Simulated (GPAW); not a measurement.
## Hf2NOS MXene monolayer: dipole along the normal against field, fitted and tested on a withheld row

System: Hf2NOS MXene monolayer, 1 S, 2 Hf, 1 N and 1 O in the cell. Cell as run: a = 3.286, b = 3.286, c = 23.203 Å, angles 90.0, 90.0, 120.0°, 5 atoms. From the study “Hf2NOS MXene monolayer in an electric field”.

Method: GPAW, PAW setups; layer in a repeated cell with vacuum, relaxation of atoms and in-plane cell; induced dipole against applied field (GPAW 26.7.0). Settings shared by all rows: cutoff 500 eV. The relaxation of atoms and cell ran in a fully periodic cell without the dipole layer, so the atoms of this polar layer felt a small spurious field. The cell holds an odd number of electrons, so without spin polarisation it must come out metallic and without a moment, whatever its true state. The layer's cell and atoms come from the relaxation; spin-orbit coupling and temperature are left out.

Results; the value marked ? is withheld:

```tsv
field (V/Å)	dipole along the normal (e·Å)
-0.2	-0.0168
-0.1	0.0172
-0.05	0.0342
0	0.0509
0.05	0.0682
0.1	0.0852
0.2	0.1192
0.3	?
```

What dipole along the normal should the row at field = 0.3 V/Å hold? Fit a suitable law to the other rows.

**Law.** In a weak field the induced dipole is proportional to the field, so the points should lie on a straight line whose intercept is the permanent dipole. In symbols, p = c0 + c1 F, with dipole along the normal in e·Å.

**Fit.** Least squares on 7 rows: the means are -3.9651e-18 for F and 0.0511571 for the value; the sums about the means are Sxx = 0.105 and Sxy = 0.0357. So c1 = Sxy/Sxx = 0.34 and c0 = 0.0511571 − c1 × (-3.9651e-18) = 0.051157.

```tsv
field (V/Å)	computed	fit	computed − fit
-0.2	-0.0168	-0.01684	0.00004
-0.1	0.0172	0.01716	0.00004
-0.05	0.0342	0.03416	0.00004
0	0.0509	0.05116	-0.00026
0.05	0.0682	0.06816	0.00004
0.1	0.0852	0.08516	0.00004
0.2	0.1192	0.11916	0.00004
```

The slope, 0.34 e Å²/V, is the response of the cell; times 14.40 eV Å it is a polarisability volume α of 4.9 Å³. Over the cell's area of 9.351 Å², 4πα/A = 6.58 Å, which in a slab model is d (1 − 1/ε).

**Prediction.** At field = 0.3 V/Å the law predicts 0.15316 e·Å. The computed value is 0.1532 e·Å, within one unit of its last digit of the prediction. The row lies beyond the fitted rows, so this is an extrapolation. The miss is of the size of the rounding of the printed values.

Measured cost of this study's runs, whether or not they are used above (GPAW, whole script, PBE, Hf2SNO, 5 atoms, k-mesh 12×12, cutoff 500 eV): 8 runs, 53 s to 3 min each, on 1 thread of AMD EPYC 9R14 (Zen 4), shared host.

[Logs are printed without paths, hosts, clocks, repeated set-up lines and the standing remarks that a program may print on its own settings, such as how far it seeks lower states.]

[Hosts, paths, dates, database ids (printed as entryN), source tags and the programs' standing remarks are cut or masked in the printed files.]
